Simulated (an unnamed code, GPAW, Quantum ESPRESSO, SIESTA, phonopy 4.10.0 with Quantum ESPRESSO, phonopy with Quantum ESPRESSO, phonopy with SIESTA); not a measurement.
**CrTe2 (P-3m1): zone-centre modes from displaced atoms**

Wanted: relaxed cell and Γ modes of CrTe2 (P-3m1), from more than one program.

Calculated with Quantum ESPRESSO 7.5; DFT LDA, plane waves, GBRV ultrasoft pseudopotentials, collinear spin (first level).

### 1. The starting structure

The cell holds 3 atoms: 1 Cr and 2 Te. Its edges and angles: a = 3.430 Å, b = 3.430 Å, c = 20.000 Å, α = 90.0°, β = 90.0°, γ = 120.0°. Vacuum lies along c.

### 2. A probe with smearing

A cheap run with smearing and empty bands tells whether the crystal has a gap and keeps its moments, which sets the smearing width and the k meshes later on.

This step: DFT LDA, scalar-relativistic, plane waves, PAW; PAW set soft_1 (unnamed code).

input.yaml

```yaml
crystal:
  lattice:
    - [3.43, 0.0, 0.0]
    - [-1.715, 2.97047, 0.0]
    - [0.0, 0.0, 20.0]
  atoms:
    - { symbol: Cr, position: [0.0, 0.0, 0.5], spin: 2.0 }
    - { symbol: Te, position: [0.333333, 0.666667, 0.5828] }
    - { symbol: Te, position: [0.666667, 0.333333, 0.4172] }
kpoints:
  mp_grid: { grid: [6, 6, 1] }
hamiltonian:
  xc: lda
  pseudopotentials: { kind: paw, paw: { folder: soft_1 }, xc_functional: pbe }
scf:
  occupations: { method: gaussian, width: 0.1 }
output:
  forces: true
  stress: true
  eigenvalues: true
  populations: true
magnetization:
  spin_polarized: true
```

The run is started by

```
dft run input.yaml --threads 4 --pin off --max-ram 9216MiB --backend cpu --events-out ev --progress --plain --runs-dir out
```

Numbers of over 12 decimals in the logs are rounded to 6 here.

The program printed:

```text
Warning: the atoms were moved onto the symmetric positions of the space group found under crystal.symmetry.tolerance 1.0e-5 (fractional; no operation is sought that the atoms, as they stand in a round, miss by more than twice it, and no atom is moved by as much as it), and the run uses the moved positions. Before a round's move an operation carried an atom to 3.43e-6 Å from where it should land, the largest such dist [...]
Engine: dft, aarch64-unknown-linux-gnu
Pseudopotentials: kind: paw
Pseudopotential: Cr, paw, valence charge 14, recommended cutoff 420 eV (normal), soft_1/Cr.paw
Pseudopotential: Te, paw, valence charge 16, recommended cutoff 420 eV (normal), soft_1/Te.paw
Functional definition: SPW92
  exchange = slater_x
  correlation = pw_c
Crystal: 3 atoms, lattice volume = 203.774 Å³
Basis set: ecut = 420 eV, 3931 PW (Γ)
[...]
atom   3  Te    -0.00000000     0.00000000    -0.20407620
  max |Σ_I F_I| component: 4.63e-18 eV/Å
--- Stress (GPa, compression-positive) ---
       -0.362445      -0.000000       0.000000
       -0.000000      -0.362445      -0.000000
        0.000000       0.000000       0.531874
  P = ⅓ Tr σ = -0.0643 GPa (-0.643 kbar)
--- Band table (eV; the first three rows and the last of 14) ---
  k-point 0 ↑: bands = [... 19 lower, -1.0967, 0.3304, 0.3505, 0.3505, 2.9864, 2.9864, 4.7115, 4.7115, ... 2 higher]
  k-point 1 ↑: bands = [... 19 lower, -0.7725, -0.3264, 0.0907, 0.2882, 1.7287, 2.6144, 2.9407, 4.1880, ... 2 higher]
  k-point 2 ↑: bands = [... 19 lower, -1.1940, -0.9192, -0.0665, 0.0700, 1.4166, 1.6533, 2.8746, 3.8487, ... 2 higher]
  k-point 6 ↓: bands = [... 19 lower, -2.7587, -1.4991, -1.4991, 1.1790, 1.2986, 1.2986, 2.7421, 2.7421, ... 2 higher]
--- Löwdin populations: 3 sites ---
  site symbol       q [e]    m [muB]
     0     Cr     14.0000     0.1364
     1     Te     15.8925    -0.0195
     2     Te     15.8925    -0.0195
  spilling = 0.004674 (of n_electrons = 46.000000)
[key lines of the parts left out:]
SCF converged after 13 iterations
Magnetization: 0.0959 μB (23.0480 up, 22.9520 down)
Free energy (F): -16977.460413 eV
Fermi energy:    1.080642 eV
```

Wall time 5.8 s (4 threads of Arm Neoverse V2, shared host); peak memory 0.54 GiB; 21 s of CPU time.

Worked out from the results:

- site moments: 0.1264, -0.009248, -0.009248 μB
- gap on the k-mesh: 0 eV
- area per atom: 3.396 Å²

No gap opens on this mesh, so smearing is kept.

### 3. Relaxing the cell, Quantum ESPRESSO LDA

A level has its own equilibrium cell, which is sought here; levels that aren't relaxed below take the first one's cell. Plane waves with collinear spin potentials: the basis doesn't move with the atoms and converges with the cutoff.

This step: DFT LDA, plane waves, GBRV ultrasoft pseudopotentials, collinear spin (Quantum ESPRESSO 7.5).

relax.py

```python
import os
import numpy as np
from ase.io import read, write
from ase.calculators.espresso import Espresso, EspressoProfile
from ase.constraints import FixSymmetry
from ase.optimize import BFGS
from ase.filters import FrechetCellFilter

moments = [0.15, 0.0, 0.0]
def calculator(label):
    return Espresso(profile=EspressoProfile(command='mpirun -n 4 pw.x -nk 4', pseudo_dir=os.path.abspath('pseudo')), directory=label,
                    pseudopotentials={'Cr': 'Cr.upf', 'Te': 'Te.upf'}, kpts=(15, 15, 1),
                    input_data=dict(ecutwfc=61.0, ecutrho=366.0, occupations='smearing', smearing='fd', degauss=0.00735, conv_thr=1e-10,
                                    mixing_beta=0.4, electron_maxstep=200, tprnfor=True, tstress=True, disk_io='none'))

atoms = read('POSCAR')
atoms.set_initial_magnetic_moments(moments)
atoms.set_constraint(FixSymmetry(atoms, symprec=1e-3))
atoms.calc = calculator('relax')
opt = BFGS(FrechetCellFilter(atoms, mask=[1, 1, 0, 0, 0, 1]), trajectory='relax.traj')
if not opt.run(fmax=0.002, steps=80):
    raise RuntimeError('relaxation not converged')
print('cell', atoms.cell.cellpar().round(4), 'volume per atom', round(atoms.get_volume() / len(atoms), 4))
```

POSCAR

```
Cr Te
 1.0000000000000000
     3.4300000000000002    0.0000000000000000    0.0000000000000000
    -1.7150000000000001    2.9704700000000002    0.0000000000000000
     0.0000000000000000    0.0000000000000000   20.0000000000000000
 Cr  Te 
   1   2
Direct
  0.0000000000000000  0.0000000000000000  0.5000000000000000
  0.3333329999999999  0.6666669999999999  0.5828000000000000
  0.6666669999999999  0.3333330000000000  0.4172000000000001
```

The run is started by

```
python relax.py
```

The program printed:

```text
[banners, grids, parts of the stress and lines that vanish by symmetry left out]
[clock times left out]
Step          Energy          fmax
BFGS:    0    -3109.671554        0.906921
BFGS:    1    -3109.701269        0.771361
BFGS:    2    -3109.765047        0.195864
BFGS:    3    -3109.767279        0.223059
[...]
BFGS:    7    -3109.788010        0.012781
BFGS:    8    -3109.788021        0.000546
cell [  3.5886   3.5886  20.      90.      90.     120.    ] volume per atom 74.3501
```

The steps of the relaxation:

| step | energy less that of the first step (eV) | largest force (eV/Å) | volume (Å³) |
| --- | --- | --- | --- |
| 1 | 0.0000 | 0.5655 | 203.77 |
| 2 | -0.0297 | 0.4114 | 205.54 |
| 3 | -0.0935 | 0.1959 | 214.09 |
| 4 | -0.0957 | 0.2231 | 215.04 |
| 5 | -0.1045 | 0.2572 | 219.09 |
| 6 | -0.1115 | 0.1968 | 222.21 |
| 7 | -0.1159 | 0.0616 | 223.79 |
| 8 | -0.1165 | 0.0046 | 223.33 |
| 9 | -0.1165 | 0.0005 | 223.05 |

| cell as run | before | after | change |
| --- | --- | --- | --- |
| a (Å) | 3.430 | 3.589 | +4.6 % |
| b (Å) | 3.430 | 3.589 | +4.6 % |

The atoms that moved most (Å, along periodic axes as changes of fractional coordinates times the final cell, across vacuum about the mean position):

| atom | dx | dy | dz | length |
| --- | --- | --- | --- | --- |
| Te2 | 0.000 | 0.000 | -0.021 | 0.021 |
| Te3 | 0.000 | 0.000 | 0.021 | 0.021 |

Final coordinates:

```
Cr Te
1.0
     3.58857    0.00000    0.00000
    -1.79428    3.10779    0.00000
     0.00000    0.00000   20.00000
Cr Te
1 2
Cartesian
  0.0000 0.0000 10.0000
  0.0000 2.0719 11.6350
  1.7943 1.0359 8.3650
```

Numbers from this step:

```yaml
site_moments: 2.389, -0.099, -0.099 μB
area_per_atom: 3.718 Å²
```

The cutoff is raised for this step, since the stress converges more slowly than the forces and a low one would shrink the cell.

### 4. Displaced cells, Quantum ESPRESSO LDA (own cell)

At the zone centre all cells move alike, so single atoms of the unit cell are moved, by 0.03 Å along the few directions that symmetry leaves unlike.

forces.py

```python
import os
import numpy as np
from ase.io import read, write
from ase.calculators.espresso import Espresso, EspressoProfile
from glob import glob

moments = [0.15, 0.0, 0.0]
def calculator(label):
    return Espresso(profile=EspressoProfile(command='mpirun -n 4 pw.x -nk 4', pseudo_dir=os.path.abspath('pseudo')), directory=label,
                    pseudopotentials={'Cr': 'Cr.upf', 'Te': 'Te.upf'}, kpts=(15, 15, 1),
                    input_data=dict(ecutwfc=45.0, ecutrho=270.0, occupations='smearing', smearing='fd', degauss=0.00735, conv_thr=1e-10,
                                    mixing_beta=0.4, electron_maxstep=200, tprnfor=True, tstress=False, disk_io='none'))

forces = []
for name in sorted(glob('POSCAR-*')):
    atoms = read(name, format='vasp')
    atoms.set_initial_magnetic_moments(np.repeat(moments, 1))
    atoms.calc = calculator(name.replace('POSCAR', 'disp'))
    forces.append(atoms.get_forces())
    print(name, 'energy', round(atoms.get_potential_energy(), 6), 'eV  largest force', round(float(abs(forces[-1]).max()), 5), 'eV/A', flush=True)
np.save('forces.npy', np.array(forces))
```

POSCAR

```
Cr Te
 1.0000000000000000
     3.5885662044096920    0.0000000000000000    0.0000000000000000
    -1.7942831022048460    3.1077894961810939    0.0000000000000000
     0.0000000000000000    0.0000000000000000   20.0000000000000000
 Cr  Te 
   1   2
Direct
  0.0000000000000000  0.0000000000000000  0.5000000000000000
  0.3333333333333332  0.6666666666666665  0.5817502000000000
  0.6666666666666665  0.3333333333333333  0.4182498000000000
```

displace.py

```python
import phonopy
from phonopy.interface.calculator import read_crystal_structure, write_supercells_with_displacements

cell, info = read_crystal_structure('POSCAR', interface_mode='vasp')
cell.magnetic_moments = [0.15, 0.0, 0.0]
ph = phonopy.Phonopy(cell, supercell_matrix=[1, 1, 1], primitive_matrix='P')
ph.generate_displacements(distance=0.03, is_diagonal=False)
write_supercells_with_displacements('vasp', ph.supercell, ph.supercells_with_displacements)
ph.save('phonopy_disp.yaml')
print(len(ph.supercells_with_displacements), 'displaced supercells of', len(ph.supercell), 'atoms')
```

The run is started by

```
python displace.py
python forces.py
```

The program printed:

```text
POSCAR-001 energy -3109.784223 eV  largest force 0.17568 eV/A
POSCAR-002 energy -3109.782722 eV  largest force 0.27449 eV/A
POSCAR-003 energy -3109.785075 eV  largest force 0.11915 eV/A
POSCAR-004 energy -3109.783998 eV  largest force 0.18783 eV/A
POSCAR-005 energy -3109.783829 eV  largest force 0.20229 eV/A
```

Hardware: 4 MPI ranks.

The largest force components lie between 0.12 and 0.27 eV/Å. The forces are taken at 45 Ry, well under the cutoff of the relaxation, so they carry a larger basis error.

### 5. Force constants by phonopy, Quantum ESPRESSO LDA (own cell)

Forces over shifts give the constants, symmetry fills in the rest, and the drift of the forces is removed so that the acoustic modes vanish at Γ.

phonons.py

```python
import numpy as np
import phonopy

ph = phonopy.load('phonopy_disp.yaml', produce_fc=False, is_nac=False)
f = np.load('forces.npy')
ph.forces = f - f.mean(axis=1, keepdims=True)
ph.produce_force_constants()
ph.symmetrize_force_constants()
ph.run_qpoints([[0, 0, 0]])
print('THz', np.round(ph.qpoints.frequencies[0], 3))
ph.set_irreps([0, 0, 0], degeneracy_tolerance=0.05)
ph.show_irreps()
```

The run is started by

```
python phonons.py
```

The program printed:

```text
THz [-0.    -0.     0.     3.101  3.101  4.02   5.755  5.755  7.193]
RuntimeError: Magnetic space group is not supported.
```

Numbers from this step:

```
highest optical zone-centre mode (no LO-TO term) : 239.9 cm⁻¹
lowest optical zone-centre mode                  : 103.4 cm⁻¹
```

No LO-TO term; unit eigenvectors of the mass-weighted matrix. The modes at Γ (shares of kinetic energy by element, %):

| mode | frequency (cm⁻¹) | Cr % | Te % |
| --- | --- | --- | --- |
| 1 | 0.0 | 17 | 83 |
| 2 | 0.0 | 17 | 83 |
| 3 | 0.0 | 17 | 83 |
| 4 | 103.4 | 0 | 100 |
| 5 | 103.4 | 0 | 100 |
| 6 | 134.1 | 0 | 100 |
| 7 | 191.9 | 83 | 17 |
| 8 | 191.9 | 83 | 17 |
| 9 | 239.9 | 83 | 17 |

Displacements in mode 5 (103.4 cm⁻¹), the largest set to 1:
```
Cr1  0.00  0.00  0.00
Te2 -0.56  1.00  0.00
Te3  0.56 -1.00  0.00
```

Displacements in mode 9 (239.9 cm⁻¹), the largest set to 1:
```
Cr1  0.00  0.00  1.00
Te2  0.00  0.00 -0.20
Te3  0.00  0.00 -0.20
```

The lowest optical mode at Γ lies at 103 cm⁻¹.

### 6. The level's own cell, GPAW LDA

A level has its own equilibrium cell, which is sought here; levels that aren't relaxed below take the first one's cell. Plane waves don't move with the atoms and converge with the cutoff; the PAW setups add fixed atomic parts.

This step: DFT LDA, scalar-relativistic, plane waves, GPAW PAW setups, collinear spin (GPAW 26.7.0).

relax.py

```python
import os
import numpy as np
from ase.io import read, write
from gpaw import GPAW, PW, FermiDirac
from ase.constraints import FixSymmetry
from ase.optimize import BFGS
from ase.filters import FrechetCellFilter

moments = [0.15, 0.0, 0.0]
def calculator(label):
    return GPAW(mode=PW(650), xc='LDA', kpts={'size': (15, 15, 1), 'gamma': True}, occupations=FermiDirac(0.1),
                convergence={'forces': 1e-4, 'density': 1e-7}, maxiter=200, txt=label + '.txt')

atoms = read('POSCAR')
atoms.set_initial_magnetic_moments(moments)
atoms.set_constraint(FixSymmetry(atoms, symprec=1e-3))
atoms.calc = calculator('relax')
opt = BFGS(FrechetCellFilter(atoms, mask=[1, 1, 0, 0, 0, 1]), trajectory='relax.traj')
if not opt.run(fmax=0.002, steps=80):
    raise RuntimeError('relaxation not converged')
print('cell', atoms.cell.cellpar().round(4), 'volume per atom', round(atoms.get_volume() / len(atoms), 4))
```

POSCAR is that of step 4.

The run is started by

```
mpirun -n 4 gpaw python relax.py
```

The program printed:

```text
[clock times left out]
Step          Energy          fmax
BFGS:    0      -18.105091        1.216697
BFGS:    1      -18.148093        1.062521
BFGS:    2      -18.254599        0.657532
BFGS:    3      -18.264972        0.515778
BFGS:    4      -18.297177        0.266680
BFGS:    5      -18.313688        0.175133
```

The run was cut off at its time limit.

The time allotted to this level ran out, so this level gives no phonons.

### 7. The level's own cell, SIESTA LDA DZP

A level has its own equilibrium cell, which is sought here; levels that aren't relaxed below take the first one's cell. Strictly confined atomic orbitals (DZP) keep the basis small; forces then carry an error of the basis and a ripple from the real-space grid.

This step: DFT LDA, numerical atomic orbitals (DZP), PseudoDojo norm-conserving pseudopotentials converted to PSML, collinear spin (SIESTA 5.4.2).

relax.py

```python
import os
import numpy as np
from ase.io import read, write
from ase.units import Rydberg
from ase.calculators.siesta import Siesta
from ase.calculators.siesta.parameters import Species
from ase.constraints import FixSymmetry
from ase.optimize import BFGS
from ase.filters import FrechetCellFilter

moments = [0.15, 0.0, 0.0]
def calculator(label):
    return Siesta(label='siesta', directory=label, command='mpirun -n 4 siesta < PREFIX.fdf > PREFIX.out', xc='PW92', basis_set='DZP',
                  energy_shift=0.01 * Rydberg, mesh_cutoff=800 * Rydberg, spin='collinear', pseudo_path=os.path.abspath('pseudo'), symlink_pseudos=True,
                  species=[Species(symbol=e, basis_set='DZP', pseudopotential=e + '.psml') for e in ['Cr', 'Te']],
                  fdf_arguments={'kgrid.MonkhorstPack': ['15 0 0 0.0', '0 15 0 0.0', '0 0 1 0.0'], 'SCF.DM.Tolerance': 1e-6, 'MaxSCFIterations': 200, 'SCF.MustConverge': True,
                                 'ElectronicTemperature': '0.1 eV', 'SCF.Mixer.Weight': 0.2, 'SCF.Mixer.History': 8, 'Diag.ParallelOverK': True,
                                 'Grid.CellSampling': ['0.5 0.5 0.0', '0.5 0.0 0.5', '0.0 0.5 0.5']})

atoms = read('POSCAR')
atoms.set_initial_magnetic_moments(moments)
atoms.set_constraint(FixSymmetry(atoms, symprec=1e-3))
atoms.calc = calculator('relax')
opt = BFGS(FrechetCellFilter(atoms, mask=[1, 1, 0, 0, 0, 1]), trajectory='relax.traj')
if not opt.run(fmax=0.002, steps=80):
    raise RuntimeError('relaxation not converged')
print('cell', atoms.cell.cellpar().round(4), 'volume per atom', round(atoms.get_volume() / len(atoms), 4))
```

POSCAR is that of step 6.

The run is started by

```
python relax.py
```

The program printed:

```text
[clock times left out]
Step          Energy          fmax
BFGS:    0    -8110.855875        1.161015
BFGS:    1    -8110.893203        1.010346
BFGS:    2    -8110.992885        0.693446
[...]
BFGS:    7    -8111.051255        0.003305
BFGS:    8    -8111.051256        0.000040
cell [  3.3881   3.3881  20.      90.      90.     120.    ] volume per atom 66.2762
```

Hardware: 4 MPI ranks.

Relaxation path:

| step | energy less that of the first step (eV) | largest force (eV/Å) | volume (Å³) |
| --- | --- | --- | --- |
| 1 | 0.0000 | 0.2441 | 223.05 |
| 2 | -0.0373 | 0.1151 | 220.60 |
| 3 | -0.1370 | 0.6934 | 205.90 |
| 4 | -0.1480 | 0.5536 | 206.42 |
| 5 | -0.1834 | 0.1178 | 204.06 |
| 6 | -0.1943 | 0.0367 | 200.34 |
| 7 | -0.1953 | 0.0233 | 198.98 |
| 8 | -0.1954 | 0.0033 | 198.82 |
| 9 | -0.1954 | 0.0003 | 198.83 |

| cell as run | before | after | change |
| --- | --- | --- | --- |
| a (Å) | 3.589 | 3.388 | -5.6 % |
| b (Å) | 3.589 | 3.388 | -5.6 % |

The atoms that moved most (Å, along periodic axes as changes of fractional coordinates times the final cell, across vacuum about the mean position):

| atom | dx | dy | dz | length |
| --- | --- | --- | --- | --- |
| Te2 | 0.000 | 0.000 | 0.071 | 0.071 |
| Te3 | 0.000 | 0.000 | -0.071 | 0.071 |

The relaxed structure:

```xyz
3
Lattice="3.3881 0.0000 0.0000 -1.6941 2.9342 0.0000 0.0000 0.0000 20.0000" Properties=species:S:1:pos:R:3
Cr    0.0000    0.0000   10.0000
Te    0.0000    1.9561   11.7056
Te    1.6941    0.9781    8.2944
```

Worked out from the results:

| Item | Value |
| --- | --- |
| area per atom | 3.314 Å² |

The free energy falls by 65.1 meV an atom, and the optimiser's largest gradient, the cell's included, ends at 4.0e-5 eV/Å.

(Continued in part 2 of 2.)

[Host names and launcher messages were left out of these logs when they were recorded.]

[Logs are printed without paths, hosts, clocks, repeated set-up lines and the standing remarks that a program may print on its own settings, such as how far it seeks lower states.]

[Hosts, paths, dates, database ids (printed as entryN), source tags and the programs' standing remarks are cut or masked in the printed files.]
